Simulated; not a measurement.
# What other settings do to the phonons of GeN (built on the sites of a database entry of SnAs), part 2 of 2

Which inputs matter for the phonons of GeN (built on the sites of a database entry of SnAs), and which break the run?

DFT RPBE, scalar-relativistic, plane waves, PAW.

So far, highest frequency on the path or at a solved wavevector (cm⁻¹): step 3 (phonons on a q mesh) 339.

The structure was built from a prototype and need not be the compound's stable phase.

## (4) Test: a larger cell

The change under test: a larger cell. A larger cell should soften most modes. Against the base run the input also has a 2×2×2 q mesh and a cap on SCF iterations.

File input.yaml:

```yaml
crystal:
  lattice:
    - [0.0, 2.3956354451, 2.3956354451]
    - [2.3956354451, 0.0, 2.3956354451]
    - [2.3956354451, 2.3956354451, 0.0]
  atoms:
    - { symbol: Ge, position: [0.0, 0.0, 0.0] }
    - { symbol: "N", position: [0.5, 0.5, 0.5] }
kpoints:
  mp_grid: { grid: [16, 16, 16] }
hamiltonian:
  xc: rpbe
scf:
  occupations: { method: methfessel_paxton, width: 0.15 }
  max_iter: 90
output:
  eigenvalues: true
phonons:
  method: dfpt
  qmesh: [2, 2, 2]
  temperatures: { t_max: 1000, t_step: 50 }
  qpath:
    path:
      - [[0.0, 0.0, 0.0], [0.5, 0.0, 0.5], [0.625, 0.25, 0.625]]
      - [[0.375, 0.375, 0.75], [0.0, 0.0, 0.0], [0.5, 0.5, 0.5], [0.5, 0.25, 0.75], [0.5, 0.0, 0.5]]
    npoints: 10
```

On the command line:

```console
$ dft run input.yaml --threads 4 --pin off --max-ram 7168MiB --backend cpu --events-out ev --progress --plain --runs-dir out
```

Numbers of over 12 decimals in the logs are rounded to 6 here.

The program printed:

```text
[...]
Crystal: 2 atoms, lattice volume = 27.497 Å³
Basis set: ecut = 420 eV, 537 PW (Γ), exchange–correlation on 48×48×48 points (8 copies of the dense FFT grid, shifted against one another)
Bands: 14, of which v1, the nominal top of the filled ones, is band 10 counted from 1 (9 counted from 0)
Symmetry: 48 space group operations
k-points: 145 of 4096
[...]
SCF iter   1: F=—  HF=-4684.504346 eV  |F-HF|=—  |Δ(HF+E_count)|=         —  Δρ=2.74e-3  dr2=9.14e-4  ethr=1.77e-3  ⟨swp⟩=5.0  Hψ=9481  notcnv=0
[...]
SCF iter   7: F=-4684.503685 eV  HF=-4684.503685 eV  |F-HF|=2.73e-12  |Δ(HF+E_count)|=  1.48e-10  S|Δr|=    0.00e0  Δρ=8.06e-8  dr2=2.23e-12  ethr=1.00e-12  ⟨swp⟩=5.3  Hψ=7702  notcnv=0
SCF 1 converged in 7 iterations: F = -4684.503685 eV  dr2 = 2.23e-12
[...]
SCF converged after 7 iterations
[...]
Free energy (F): -4684.503685 eV
[...]
Internal energy: -4684.504167 eV  (E = F + TS)
E sigma→0 (E₀):  -4684.503805 eV
Entropy (-TS):   0.000482 eV (0.241 meV/atom)
Fermi energy:    9.696576 eV
[...]
--- Band table (eV; the first three rows and the last of 145) ---
  k-point 0: bands = [... 6 lower, 5.3307, 7.9300, 7.9300, 7.9300, 17.1790, 17.1790, 17.1790, 20.1878]
  k-point 1: bands = [... 6 lower, 5.0501, 7.9301, 7.9301, 8.1486, 16.7716, 16.9432, 16.9432, 20.0439]
  k-point 2: bands = [... 6 lower, 4.3906, 7.9318, 7.9318, 8.6223, 15.8602, 16.3704, 16.3704, 19.8355]
  k-point 144: bands = [... 6 lower, 2.4609, 4.3578, 4.3578, 9.8994, 13.4585, 15.7405, 15.7405, 21.6881]
[...]
ASR residual: 3.828e-5 → 0.000e0 eV/Å²; symmetrization residual: 1.332e-6 eV/Å²
  ASR residual per site (eV/Å²): 2.00e-5 3.83e-5
  Γ frequencies (cm⁻¹): -278.50 -278.50 -278.50 0.00 0.00 0.00
--- Phonons (arbitrary-q DFPT): 3 irreducible q on the 2×2×2 mesh ---
[...]
interpolated dispersion: 62 rows × 6 modes
[...]
```

It took 53 s on 4 threads of Arm Neoverse V1, shared host; peak memory 1.3 GiB; 3.4 min of CPU time.

The run finished. A setting was moved off its sound value on purpose, so it serves as a test and not as the result.

The fault put into the input: a cell 6 % too long on each side.

## (5) Test: Fermi-Dirac smearing 0.025 eV

The change under test: Fermi-Dirac smearing 0.025 eV. Smearing changes how the states near the Fermi level or the gap screen a displacement. Against the base run the input also has a 2×2×2 q mesh.

input.yaml, the sections that differ from step 4:

```yaml
crystal:
  lattice:
    - [0.0, 2.2600334388, 2.2600334388]
    - [2.2600334388, 0.0, 2.2600334388]
    - [2.2600334388, 2.2600334388, 0.0]
  atoms:
    - { symbol: Ge, position: [0.0, 0.0, 0.0] }
    - { symbol: "N", position: [0.5, 0.5, 0.5] }
scf:
  occupations: { method: fermi_dirac, width: 0.025 }
# kpoints, hamiltonian, output, phonons: as in step 4
```

The program printed:

```text
[...]
Crystal: 2 atoms, lattice volume = 23.087 Å³
Basis set: ecut = 420 eV, 459 PW (Γ), exchange–correlation on 48×48×48 points (8 copies of the dense FFT grid, shifted against one another)
Bands: 14, of which v1, the nominal top of the filled ones, is band 10 counted from 1 (9 counted from 0)
Symmetry: 48 space group operations
k-points: 145 of 4096
[...]
SCF iter   1: F=—  HF=-4684.788012 eV  |F-HF|=—  |Δ(HF+E_count)|=         —  Δρ=3.51e-3  dr2=1.26e-3  ethr=1.77e-3  ⟨swp⟩=5.8  Hψ=9687  notcnv=0
[...]
SCF iter   7: F=-4684.787464 eV  HF=-4684.787464 eV  |F-HF|=6.37e-12  |Δ(HF+E_count)|=   1.77e-9  Δρ=1.55e-7  dr2=2.84e-12  ethr=1.00e-12  ⟨swp⟩=4.4  Hψ=9435  notcnv=0
SCF 1 converged in 7 iterations: F = -4684.787464 eV  dr2 = 2.84e-12
[...]
SCF converged after 7 iterations
Free energy (F): -4684.787464 eV
[...]
Internal energy: -4684.786270 eV  (E = F + TS)
E sigma→0 (E₀):  -4684.786867 eV
Entropy (-TS):   -0.001194 eV (-0.597 meV/atom)
Fermi energy:    12.953993 eV
[...]
--- Band table (eV; the first three rows and the last of 145) ---
  k-point 0: bands = [... 6 lower, 9.3123, 10.2571, 10.2571, 10.2571, 21.4760, 21.4760, 21.4760, 23.3325]
  k-point 1: bands = [... 6 lower, 8.6097, 10.2558, 10.2558, 10.8755, 20.8530, 21.1155, 21.1155, 23.2875]
  k-point 2: bands = [... 6 lower, 7.5245, 10.2537, 10.2537, 11.7036, 19.6788, 20.3272, 20.3272, 23.1812]
  k-point 144: bands = [... 6 lower, 4.8147, 5.9363, 5.9363, 13.1117, 17.0819, 19.3072, 19.3072, 25.6037]
[...]
ASR residual: 9.178e-5 → 0.000e0 eV/Å²; symmetrization residual: 3.076e-6 eV/Å²
  ASR residual per site (eV/Å²): 9.31e-6 9.18e-5
  Γ frequencies (cm⁻¹): -215.46 -215.46 -215.46 0.00 0.00 0.00
--- Phonons (arbitrary-q DFPT): 3 irreducible q on the 2×2×2 mesh ---
[...]
interpolated dispersion: 62 rows × 6 modes
[...]
```

The job ended after 49 s (4 threads; peak memory 1.2 GiB).

This step gave:

```
sum-rule residual before enforcement                    : 9.18e-5 eV/Å²
lowest frequency on the path                            : -331.6 cm⁻¹
highest frequency on the path or at a solved wavevector : 325.3 cm⁻¹
highest optical mode at the zone centre (no LO-TO term) : -215.5 cm⁻¹
lowest optical zone-centre mode                         : -215.5 cm⁻¹
lowest mode on the q mesh (acoustic modes at Γ apart)   : -331.6 cm⁻¹
```

Frequencies (cm⁻¹) solved at each irreducible wavevector; negative means imaginary. Frequencies by wavevector, by row:

```
q in reciprocal lattice units  star  mode 1  mode 2  mode 3  mode 4  mode 5  mode 6
                        0 0 0     1  -215.5  -215.5  -215.5       0       0       0
                     0 0 -0.5     4  -331.6   103.5   103.5   281.6   281.6   301.4
                  0 -0.5 -0.5     3  -165.9  -165.9   100.3   190.1   190.1   325.3
```

Patterns of degenerate modes are one choice out of their space. The modes at Γ (shares of kinetic energy by element, %) (negative means imaginary):

```
mode  frequency (cm⁻¹)  symmetry  Ge %  N %
   1            -215.5       T1u    16   84
   2            -215.5       T1u    16   84
   3            -215.5       T1u    16   84
   4               0.0  acoustic    84   16
   5               0.0  acoustic    84   16
   6               0.0  acoustic    84   16
```

With Fermi-Dirac smearing 0.025 eV the modes at Γ move by up to 0.5 cm⁻¹.

## (6) What came out

```
highest optical mode at the zone centre (no LO-TO term), base                          : -215 cm⁻¹
lowest optical zone-centre mode, base                                                  : -215 cm⁻¹
highest optical mode at the zone centre (no LO-TO term), Fermi-Dirac smearing 0.025 eV : -215 cm⁻¹
lowest optical zone-centre mode, Fermi-Dirac smearing 0.025 eV                         : -215 cm⁻¹
```

In words: Of the tests that ran, the largest move (63.6 cm⁻¹) comes with a larger cell. With a larger cell the modes at Γ move by up to 63.6 cm⁻¹, and the result is not to be trusted. With Fermi-Dirac smearing 0.025 eV the modes at Γ move by up to 0.5 cm⁻¹. The base run itself has imaginary modes: it ran to its end, but the structure is not a minimum. With no gap, or one that is small against the smearing, the frequencies hang on the k mesh and the smearing, most of all near Kohn anomalies. The phonon runs are without spin polarisation, although the cell has an odd electron count. The starting cell was built on a prototype and not taken from a measurement, so the phase need not exist. These are harmonic frequencies at zero temperature: anharmonic shifts, linewidths and thermal expansion are left out.

[Logs are printed without paths, hosts, clocks, repeated set-up lines and the standing remarks that a program may print on its own settings, such as how far it seeks lower states.]

[Hosts, paths, dates, database ids (printed as entryN), source tags and the programs' standing remarks are cut or masked in the printed files.]
